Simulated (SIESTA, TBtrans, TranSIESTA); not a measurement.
# Transport through CO in line between two K chains (relaxed at zero bias, lead layers held), part 2 of 2

Aim: the current through CO in line between two K chains (relaxed at zero bias, lead layers held) as the bias grows, with the potential solved under bias. The current runs along the third cell vector; the first and last atoms are layers of the leads.

SIESTA 5.4.2, TranSIESTA 5.4.2 and TBtrans 5.4.2; PBEsol, numerical atomic orbitals (SZP), PseudoDojo norm-conserving files converted to PSML; Green functions with half-infinite leads (the session's first sound run).

So far, transmission at the Fermi level: step 5 (transmission at zero bias) 0.00505; step 7 (bias 0.3 V) 0.00551. Also open channels of the lead: step 5 1.000.

### Step 8. Self-consistent junction under bias, bias 0.6 V

This step: PBEsol, numerical atomic orbitals (SZP), PseudoDojo norm-conserving files converted to PSML; open system by non-equilibrium Green functions (TranSIESTA 5.4.2).

The bias moves on to 0.6 V from the last converged density.

DEV.fdf

```
SystemLabel DEV
NumberOfAtoms 10
NumberOfSpecies 3
%block ChemicalSpeciesLabel
  1 19 K
  2 6 C
  3 8 O
%endblock ChemicalSpeciesLabel
LatticeConstant 1.0 Ang
%block LatticeVectors
  9.000000 0.000000 0.000000
  0.000000 9.000000 0.000000
  0.000000 0.000000 34.818500
%endblock LatticeVectors
AtomicCoordinatesFormat Ang
%block AtomicCoordinatesAndAtomicSpecies
  4.500000 4.500000 2.050000 1
  4.500000 4.500000 6.150000 1
  4.500000 4.500000 10.147318 1
  4.500000 4.500000 14.060445 1
  4.500000 4.500001 16.872619 2
  4.500001 4.499999 18.056009 3
  4.500000 4.500000 20.763080 1
  4.500000 4.500000 24.649901 1
  4.500000 4.500000 28.668500 1
  4.500000 4.500000 32.768500 1
%endblock AtomicCoordinatesAndAtomicSpecies
XC.Functional GGA
XC.Authors PBEsol
PAO.BasisSize SZP
PAO.EnergyShift 0.01 Ry
PAO.SplitNorm 0.15
Mesh.Cutoff 300 Ry
ElectronicTemperature 300 K
Spin non-polarized
MaxSCFIterations 120
SCF.MustConverge true
SCF.DM.Tolerance 0.002
SCF.H.Tolerance 0.03 eV
TS.SCF.DM.Tolerance 0.0001
TS.SCF.H.Tolerance 3.675e-04 Ry
SCF.Mixer.Method Pulay
SCF.Mixer.Weight 0.1
SCF.Mixer.History 4
WriteMullikenPop 1
%block kgrid.MonkhorstPack
  1 0 0 0.0
  0 1 0 0.0
  0 0 5 0.0
%endblock kgrid.MonkhorstPack
%block TS.Elecs
  Left
  Right
%endblock TS.Elecs
%block TS.Elec.Left
  HS ELEC.TSHS
  DM-init bulk
  chemical-potential Left
  semi-inf-direction -A3
  electrode-position 1
  bulk true
  Eta 0.0001 eV
  Out-of-core true
  tbt.Out-of-core false
%endblock TS.Elec.Left
%block TS.Elec.Right
  HS ELEC.TSHS
  DM-init bulk
  chemical-potential Right
  semi-inf-direction +A3
  electrode-position end -1
  bulk true
  Eta 0.0001 eV
  Out-of-core true
  tbt.Out-of-core false
%endblock TS.Elec.Right
%block TS.ChemPots
  Left
  Right
%endblock TS.ChemPots
%block TS.ChemPot.Left
  mu V/2
  contour.eq
    begin
      C-Left
      T-Left
    end
%endblock TS.ChemPot.Left
%block TS.Contour.C-Left
  part circle
  from -60.0 eV + V/2 to -10 kT + V/2
  points 40
  method g-legendre
%endblock TS.Contour.C-Left
%block TS.Contour.T-Left
  part tail
  from prev to inf
  points 10
  method g-fermi
%endblock TS.Contour.T-Left
%block TS.ChemPot.Right
  mu -V/2
  contour.eq
    begin
      C-Right
      T-Right
    end
%endblock TS.ChemPot.Right
%block TS.Contour.C-Right
  part circle
  from -60.0 eV - V/2 to -10 kT - V/2
  points 40
  method g-legendre
%endblock TS.Contour.C-Right
%block TS.Contour.T-Right
  part tail
  from prev to inf
  points 10
  method g-fermi
%endblock TS.Contour.T-Right
TS.Elecs.Neglect.Principal true
TS.Contours.Eq.Pole 2.5 eV
%block TS.Contours.nEq
  neq
%endblock TS.Contours.nEq
%block TS.Contour.nEq.neq
  part line
  from -|V|/2 - 5 kT to |V|/2 + 5 kT
  delta 0.02 eV
  method mid-rule
%endblock TS.Contour.nEq.neq
SaveElectrostaticPotential true
DM.UseSaveDM true
SolutionMethod transiesta
TS.Voltage 0.6 eV
TS.SCF.dQ.Converge false
TS.Contours.nEq.Eta 0.005 eV
```

The run is started by

```bash
$ OMP_NUM_THREADS=1 mpirun -n 4 siesta DEV.fdf > main.scf0.6.out
```

Elapsed: 47 s, on 4 MPI ranks of Arm Neoverse V2, shared host; peak memory 1.3 GiB.

Electrostatic, mean over the points within 1.5 Å of the atoms' projections. Table of potential energy less that at 0 V, bias 0.6 V by z:

z (Å), potential energy less that at 0 V, bias 0.6 V (eV) and a bar from the least value:
```
        0      0.300 #############################
        1      0.298 #############################
        2      0.297 #############################
        3      0.295 #############################
        4      0.294 #############################
        5      0.294 #############################
        6      0.294 #############################
        7      0.295 #############################
        8      0.291 ############################
        9      0.289 ############################
       10      0.292 ############################
       11      0.303 #############################
       12      0.322 ##############################
       13      0.328 ##############################
       14      0.315 #############################
       15      0.301 #############################
       16      0.305 #############################
       17      0.307 #############################
       18      0.203 #########################
       19     -0.002 ################
       20     -0.217 #######
       21     -0.342 ##
       22     -0.390 
       23     -0.350 ##
       24     -0.292 ####
       25     -0.265 #####
       26     -0.263 #####
       27     -0.279 #####
       28     -0.293 ####
       29     -0.293 ####
       30     -0.293 ####
       31     -0.294 ####
       32     -0.296 ####
       33     -0.298 ####
       34     -0.300 ####
```

The open region is not held to a fixed charge; it ends 0.0023 electron over neutrality, which is small.

### Step 9. Transmission and current under bias, bias 0.6 V

This step: PBEsol, numerical atomic orbitals (SZP), PseudoDojo norm-conserving files converted to PSML; open system by non-equilibrium Green functions (TBtrans 5.4.2).

TBT.fdf

```
TS.Voltage 0.6 eV
%block TBT.k
  1 0 0 0.0
  0 1 0 0.0
  0 0 1 0.0
%endblock TBT.k
%block TBT.Contour.line
  from -2.0125 eV to 2.0125 eV
  delta 0.025 eV
  method mid-rule
%endblock TBT.Contour.line
TBT.T.Bulk true
TBT.DOS.Gf true
TBT.T.Eig 3
TBT.Elecs.Eta 0.0001 eV
TBT.DOS.A true
TBT.Current.Orb true
%include DEV.fdf
```

The run is started by

```bash
$ OMP_NUM_THREADS=1 mpirun -n 4 tbtrans TBT.fdf > main.tbt0.6.out
```

Wall time 0.66 s (4 MPI ranks); peak memory 0.2 GiB.

One spin; bias 0.6 V; set to 0 where a lead has no channel. The transmission by energy, zero at the mean Fermi level:

| energy (eV) | transmission |
| --- | --- |
| -2.000 | 0 |
| -1.900 | 0 |
| -1.800 | 0 |
| -1.700 | 0 |
| -1.600 | 0 |
| -1.500 | 0 |
| -1.400 | 0 |
| -1.300 | 0 |
| -1.200 | 0 |
| -1.100 | 0 |
| -1.000 | 0 |
| -0.900 | 0 |
| -0.800 | 0 |
| -0.700 | 0 |
| -0.600 | 0 |
| -0.500 | 0 |
| -0.400 | 0 |
| -0.300 | 0.00140 |
| -0.200 | 0.00340 |
| -0.100 | 0.00507 |
| 0.000 | 0.00567 |
| 0.100 | 0.00541 |
| 0.200 | 0.00490 |
| 0.300 | 0.00444 |
| 0.400 | 0.00408 |
| 0.500 | 0.00381 |
| 0.600 | 0.00360 |
| 0.700 | 0.00341 |
| 0.800 | 0.00321 |
| 0.900 | 0.00297 |
| 1.000 | 0.00265 |
| 1.100 | 0.00222 |
| 1.200 | 0.00159 |
| 1.300 | 4.3e-6 |
| 1.400 | 9.6e-7 |
| 1.500 | 1.2e-6 |
| 1.600 | 2.4e-6 |
| 1.700 | 1.3e-5 |
| 1.750 | 0.0614 |
| 1.800 | 0.00147 |
| 1.900 | 0.162 |
| 2.000 | 0.282 |

The current is 0.212 μA for both spins, so I/V is 0.00455 G0. TBtrans prints one spin, half of that.

### Step 10. Self-consistent junction under bias, bias 0.9 V

This step: PBEsol, numerical atomic orbitals (SZP), PseudoDojo norm-conserving files converted to PSML; open system by non-equilibrium Green functions (TranSIESTA 5.4.2).

The bias moves on to 0.9 V from the last converged density.

DEV.fdf, as its differences from that of step 8:

```diff
@@ -134,3 +134,3 @@
 SolutionMethod transiesta
-TS.Voltage 0.6 eV
+TS.Voltage 0.9 eV
 TS.SCF.dQ.Converge false
```

The run is started by

```bash
$ OMP_NUM_THREADS=1 mpirun -n 4 siesta DEV.fdf > main.scf0.9.out
```

It took 35 s on 4 MPI ranks; peak memory 1.3 GiB.

Electrostatic, mean over the points within 1.5 Å of the atoms' projections. Table of potential energy less that at 0 V, bias 0.9 V by z:

| z (Å) | potential energy less that at 0 V, bias 0.9 V (eV) |
| --- | --- |
| 0 | 0.450 |
| 2 | 0.445 |
| 4 | 0.440 |
| 6 | 0.440 |
| 8 | 0.432 |
| 10 | 0.434 |
| 12 | 0.497 |
| 14 | 0.467 |
| 16 | 0.380 |
| 18 | 0.227 |
| 20 | -0.335 |
| 22 | -0.573 |
| 24 | -0.442 |
| 26 | -0.401 |
| 28 | -0.441 |
| 30 | -0.440 |
| 32 | -0.444 |
| 34 | -0.450 |

The open region is not held to a fixed charge; it ends 0.0018 electron over neutrality, which is small. The potential overshoots the leads' levels inside the junction.

### Step 11. Transmission and current under bias, bias 0.9 V

This step: PBEsol, numerical atomic orbitals (SZP), PseudoDojo norm-conserving files converted to PSML; open system by non-equilibrium Green functions (TBtrans 5.4.2).

TBT.fdf, as its differences from that of step 9:

```diff
@@ -1,2 +1,2 @@
-TS.Voltage 0.6 eV
+TS.Voltage 0.9 eV
 %block TBT.k
```

The run is started by

```bash
$ OMP_NUM_THREADS=1 mpirun -n 4 tbtrans TBT.fdf > main.tbt0.9.out
```

The job ended after 0.67 s (4 MPI ranks; peak memory 0.2 GiB).

One spin; bias 0.9 V; set to 0 where a lead has no channel. The transmission by energy, zero at the mean Fermi level:

| energy (eV) | transmission |
| --- | --- |
| -2.000 | 0 |
| -1.800 | 0 |
| -1.600 | 0 |
| -1.400 | 0 |
| -1.200 | 0 |
| -1.000 | 0 |
| -0.800 | 0 |
| -0.600 | 0 |
| -0.400 | 0 |
| -0.200 | 0 |
| 0.000 | 0.00449 |
| 0.200 | 0.00563 |
| 0.400 | 0.00473 |
| 0.600 | 0.00393 |
| 0.800 | 0.00324 |
| 1.000 | 0.00226 |
| 1.200 | 1.3e-6 |
| 1.400 | 1.5e-6 |
| 1.600 | 2.2e-4 |
| 1.800 | 0.00257 |
| 2.000 | 0.0872 |

The current is 0.220 μA for both spins, so I/V is 0.00316 G0. TBtrans prints one spin, half of that. It rests on the potential of the step before, which overshoots the leads' levels, so it shares that doubt.

### Step 12. The open system under bias, bias 1.2 V

This step: PBEsol, numerical atomic orbitals (SZP), PseudoDojo norm-conserving files converted to PSML; open system by non-equilibrium Green functions (TranSIESTA 5.4.2).

The bias moves on to 1.2 V from the last converged density.

DEV.fdf, as its differences from that of step 10:

```diff
@@ -134,3 +134,3 @@
 SolutionMethod transiesta
-TS.Voltage 0.9 eV
+TS.Voltage 1.2 eV
 TS.SCF.dQ.Converge false
```

The run is started by

```bash
$ OMP_NUM_THREADS=1 mpirun -n 4 siesta DEV.fdf > main.scf1.2.out
```

Run time: 44 s. Hardware: 4 MPI ranks; peak memory 1.2 GiB.

Electrostatic, mean over the points within 1.5 Å of the atoms' projections. The potential energy less that at 0 V, bias 1.2 V by z:

| z (Å) | potential energy less that at 0 V, bias 1.2 V (eV) |
| --- | --- |
| 0 | 0.600 |
| 2 | 0.592 |
| 4 | 0.585 |
| 6 | 0.582 |
| 8 | 0.561 |
| 10 | 0.563 |
| 12 | 0.689 |
| 14 | 0.606 |
| 16 | 0.297 |
| 18 | -0.0267 |
| 20 | -0.515 |
| 22 | -0.730 |
| 24 | -0.593 |
| 26 | -0.553 |
| 28 | -0.591 |
| 30 | -0.588 |
| 32 | -0.593 |
| 34 | -0.600 |

The open region is not held to a fixed charge; it ends 0.0018 electron under neutrality, which is small. The potential overshoots the leads' levels inside the junction.

### Step 13. Comparing the runs

The series side by side:

| bias (V) | excess charge of the open region (e) |
| --- | --- |
| 0.3 | 0.00134 |
| 0.6 | 0.00232 |
| 0.9 | 0.00182 |
| 1.2 | -0.00177 |

The runs together. The potential energy less that at 0 V by z:

| z (Å) | 0.3 (eV) | 0.6 (eV) | 0.9 (eV) | 1.2 (eV) |
| --- | --- | --- | --- | --- |
| 0 | 0.150 | 0.300 | 0.450 | 0.600 |
| 2 | 0.148 | 0.297 | 0.445 | 0.592 |
| 4 | 0.147 | 0.294 | 0.440 | 0.585 |
| 6 | 0.147 | 0.294 | 0.440 | 0.582 |
| 8 | 0.146 | 0.291 | 0.432 | 0.561 |
| 10 | 0.147 | 0.292 | 0.434 | 0.563 |
| 12 | 0.161 | 0.322 | 0.497 | 0.689 |
| 14 | 0.159 | 0.315 | 0.467 | 0.606 |
| 16 | 0.154 | 0.305 | 0.380 | 0.297 |
| 18 | 0.103 | 0.203 | 0.227 | -0.0267 |
| 20 | -0.110 | -0.217 | -0.335 | -0.515 |
| 22 | -0.194 | -0.390 | -0.573 | -0.730 |
| 24 | -0.144 | -0.292 | -0.442 | -0.593 |
| 26 | -0.130 | -0.263 | -0.401 | -0.553 |
| 28 | -0.147 | -0.293 | -0.441 | -0.591 |
| 30 | -0.146 | -0.293 | -0.440 | -0.588 |
| 32 | -0.148 | -0.296 | -0.444 | -0.593 |
| 34 | -0.150 | -0.300 | -0.450 | -0.600 |

### Step 14. Transmission and current under bias, bias 1.2 V

This step: PBEsol, numerical atomic orbitals (SZP), PseudoDojo norm-conserving files converted to PSML; open system by non-equilibrium Green functions (TBtrans 5.4.2).

TBT.fdf, as its differences from that of step 11:

```diff
@@ -1,2 +1,2 @@
-TS.Voltage 0.9 eV
+TS.Voltage 1.2 eV
 %block TBT.k
```

The run is started by

```bash
$ OMP_NUM_THREADS=1 mpirun -n 4 tbtrans TBT.fdf > main.tbt1.2.out
```

Elapsed: 0.69 s, on 4 MPI ranks; peak memory 0.2 GiB.

One spin; bias 1.2 V; set to 0 where a lead has no channel. Transmission against energy, zero at the mean Fermi level:

| energy (eV) | transmission |
| --- | --- |
| -2.000 | 0 |
| -1.800 | 0 |
| -1.600 | 0 |
| -1.400 | 0 |
| -1.200 | 0 |
| -1.000 | 0 |
| -0.800 | 0 |
| -0.600 | 0 |
| -0.400 | 0 |
| -0.200 | 0 |
| 0.000 | 0.00199 |
| 0.200 | 0.00596 |
| 0.250 | 0.00616 |
| 0.400 | 0.00559 |
| 0.600 | 0.00429 |
| 0.800 | 0.00299 |
| 1.000 | 5.8e-6 |
| 1.200 | 1.3e-6 |
| 1.400 | 1.2e-5 |
| 1.525 | 0.00607 |
| 1.600 | 0.00440 |
| 1.800 | 0.00204 |
| 2.000 | 7.3e-4 |

The current is 0.240 μA for both spins, so I/V is 0.00258 G0. TBtrans prints one spin, half of that. It rests on the potential of the step before, which overshoots the leads' levels, so it shares that doubt.

### Step 15. Comparing the runs

The series side by side:

| bias (V) | current (A, both spins) |
| --- | --- |
| 0.3 | 1.27e-7 |
| 0.6 | 2.12e-7 |
| 0.9 | 2.20e-7 |
| 1.2 | 2.40e-7 |

The runs together. Transmission against energy, zero at the mean Fermi level:

| energy (eV) | 0.3 | 0.6 | 0.9 | 1.2 |
| --- | --- | --- | --- | --- |
| -2.000 | 0 | 0 | 0 | 0 |
| -1.800 | 0 | 0 | 0 | 0 |
| -1.600 | 0 | 0 | 0 | 0 |
| -1.400 | 0 | 0 | 0 | 0 |
| -1.200 | 0 | 0 | 0 | 0 |
| -1.000 | 0 | 0 | 0 | 0 |
| -0.800 | 0 | 0 | 0 | 0 |
| -0.600 | 0 | 0 | 0 | 0 |
| -0.400 | 0.00264 | 0 | 0 | 0 |
| -0.200 | 0.00622 | 0.00340 | 0 | 0 |
| 0.000 | 0.00551 | 0.00567 | 0.00449 | 0.00199 |
| 0.200 | 0.00429 | 0.00490 | 0.00563 | 0.00596 |
| 0.400 | 0.00367 | 0.00408 | 0.00473 | 0.00559 |
| 0.600 | 0.00336 | 0.00360 | 0.00393 | 0.00429 |
| 0.800 | 0.00309 | 0.00321 | 0.00324 | 0.00299 |
| 1.000 | 0.00267 | 0.00265 | 0.00226 | 5.8e-6 |
| 1.200 | 0.00194 | 0.00159 | 1.3e-6 | 1.3e-6 |
| 1.400 | 7.5e-4 | 9.6e-7 | 1.5e-6 | 1.2e-5 |
| 1.600 | 8.0e-6 | 2.4e-6 | 2.2e-4 | 0.00440 |
| 1.800 | 0.234 | 0.00147 | 0.00257 | 0.00204 |
| 2.000 | 0.341 | 0.282 | 0.0872 | 7.3e-4 |

### Step 16. Current against voltage

This step: PBEsol, numerical atomic orbitals (SZP), PseudoDojo norm-conserving files converted to PSML; open system by non-equilibrium Green functions (SIESTA post-processed).

The currents of all voltages are gathered, beside the estimate that a fixed zero-bias T(E) would give.

Current through one cell, both spins against bias:

| bias (V) | self-consistent (nA) | from the zero-bias transmission (nA) |
| --- | --- | --- |
| 0.000 | 0 | 0 |
| 0.300 | 127 | 120 |
| 0.600 | 212 | 245 |
| 0.900 | 220 | 354 |
| 1.200 | 240 | 418 |

### Step 17. Results

| Property | Result |
| --- | --- |
| conductance, first run | 0.00508 G₀ |
| largest force component left on a free atom in the relaxation shown, at its settings | 0.0253 eV/Å |
| current at 1.2 V, first run | 0.240 μA |

The junction conducts 0.00508 G0 at zero bias and carries 0.240 μA at 1.2 V. The junction passes 0.51 % of what the lead's channels allow, which is tunnelling. At 1.2 V the self-consistent current is 0.57 times what the zero-bias transmission gives. Under bias the potential overshoots the leads' levels inside the junction. The leads are evenly spaced chains of single atoms, an idealisation: real ones can dimerise or buckle, and some carry moments. Of the session's 18 records, 5 are not shown: repeated electrode runs and relaxations, cycles of the same form as earlier ones, some side tests of settings, or summaries that rest on unsound runs.

[Logs are printed without paths, hosts, clocks, repeated set-up lines and the standing remarks that a program may print on its own settings, such as how far it seeks lower states.]

[Hosts, paths, dates, database ids (printed as entryN), source tags and the programs' standing remarks are cut or masked in the printed files.]
